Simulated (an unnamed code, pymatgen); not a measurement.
## From a powder pattern to the unit cell

The list is the powder pattern of one crystalline phase, taken with neutrons of λ = 1.622 Å. Its formula is TlCr2O3.6. Its calculated density is 6.18 g/cm³.

Calculated pattern (pymatgen): kinematic powder neutron diffraction, constant wavelength, bound coherent scattering lengths of natural elements, Lorentz factor 1/(sin² θ cos θ), nuclear scattering alone, no thermal factor. Listed are lines of intensity 0.1 or more between 5° and 45°.

```tsv
2θ (°)	I
14.060	92.1
19.366	30.8
21.376	43.2
26.400	12.2
28.338	17.5
30.786	8.4
31.332	7.3
34.482	14.8
34.502	14.8
37.097	6.7
37.103	6.5
37.993	15.0
38.238	1.6
38.251	1.6
38.811	1.0
39.314	0.4
41.409	89.2
41.431	89.4
42.733	9.3
42.766	9.3
43.082	45.7
43.361	7.5
43.544	100.0
44.486	32.0
44.514	31.9
44.909	39.0
```

Q: What are the crystal system, the lattice parameters and the possible space groups?

The lines index on triclinic axes, where 1/d² = h²a*² + k²b*² + l²c*² + 2kl b*c* cos α* + 2hl a*c* cos β* + 2hk a*b* cos γ*. Least squares over the listed lines gives a*² = 0.110864, b*² = 0.043012, c*² = 0.022775, 2b*c* cos α* = -0.013493, 2a*c* cos β* = -0.000075 and 2a*b* cos γ* = 0.000022 Å⁻².

| 2θ (°) | 1/d² obs | hkl | 1/d² calc |
| --- | --- | --- | --- |
| 14.060 | 0.02277 | 001 | 0.02277 |
| 19.366 | 0.04301 | 010 | 0.04301 |
| 21.376 | 0.05230 | 011 | 0.05229 |
| 26.400 | 0.07928 | 0 1 -1 | 0.07928 |
| 28.338 | 0.09110 | 002 | 0.09110 |
| 30.786 | 0.10712 | 012 | 0.10712 |
| 31.332 | 0.11086 | 100 | 0.11086 |
| 34.482 | 0.13356 | 101 | 0.13356 |
| 34.502 | 0.13371 | 1 0 -1 | 0.13371 |
| 37.097 | 0.15385 | 1 -1 0 | 0.15385 |
| 37.103 | 0.15390 | 110 | 0.15390 |
| 37.993 | 0.16110 | 0 1 -2 | 0.16110 |
| 38.238 | 0.16310 | 111 | 0.16310 |
| 38.251 | 0.16321 | -1 1 1 | 0.16321 |
| 38.811 | 0.16784 | 021 | 0.16784 |
| 39.314 | 0.17204 | 020 | 0.17205 |
| 41.409 | 0.19004 | 1 -1 1 | 0.19005 |
| 41.431 | 0.19024 | 1 1 -1 | 0.19024 |

(The table shows the first 18 lines; the rest index alike.) Cell: a = 3.0033 Å, b = 4.9378 Å, c = 6.7859 Å, α = 77.55°, β = 89.96°, γ = 90.00°; volume 98.3 Å³. Any other cell of this lattice indexes as well.

In the true structure no condition holds for general hkl: the lattice is primitive. The space group sets no further condition on zones or rows. Absences alone leave P1 and P-1; intensities must choose among them.

Z = ρV/(1.6605 M) = 6.18 × 98.3/(1.6605 × 365.97) = 1.00, so Z = 1.

The structure behind the pattern is TlCr2O3.6 in P-1 (no. 2):

| site | atom | x | y | z | occupancy |
| --- | --- | --- | --- | --- | --- |
| 1e | Tl | 1/2 | 1/2 | 0 | 1 |
| 1f | Cr | 1/2 | 0 | 1/2 | 1 |
| 1g | Cr | 0 | 1/2 | 1/2 | 1 |
| 2i | O | 0.0003 | 0.2078 | 0.3476 | 1 |
| 2i | O | 0.5002 | 0.7043 | 0.3485 | 0.8 |

The structure is made up (other elements in a known structure type) and was relaxed with DFT (PBE) in that symmetry; it need not be stable. For this simulation it was changed by hand, without relaxation: 0.2 of the O site 5 is left empty.

Measured cost of the runs behind these results (TlCr2O4), all on 4 threads of Intel Xeon Platinum 8581C at 2.10GHz (Emerald Rapids), shared host:

| program | run | level | atoms | k-mesh | cutoff | wall time |
| --- | --- | --- | --- | --- | --- | --- |
| pymatgen | neutron powder pattern | – | – | – | – | 1.1 s |
| unnamed code | cell relaxation | PBE, spin-polarised | 7 | 8×5×5 | 420 eV | 2.6 min |

[Logs are printed without paths, hosts, clocks, repeated set-up lines and the standing remarks that a program may print on its own settings, such as how far it seeks lower states.]

[A formula made up here can match a known compound.]
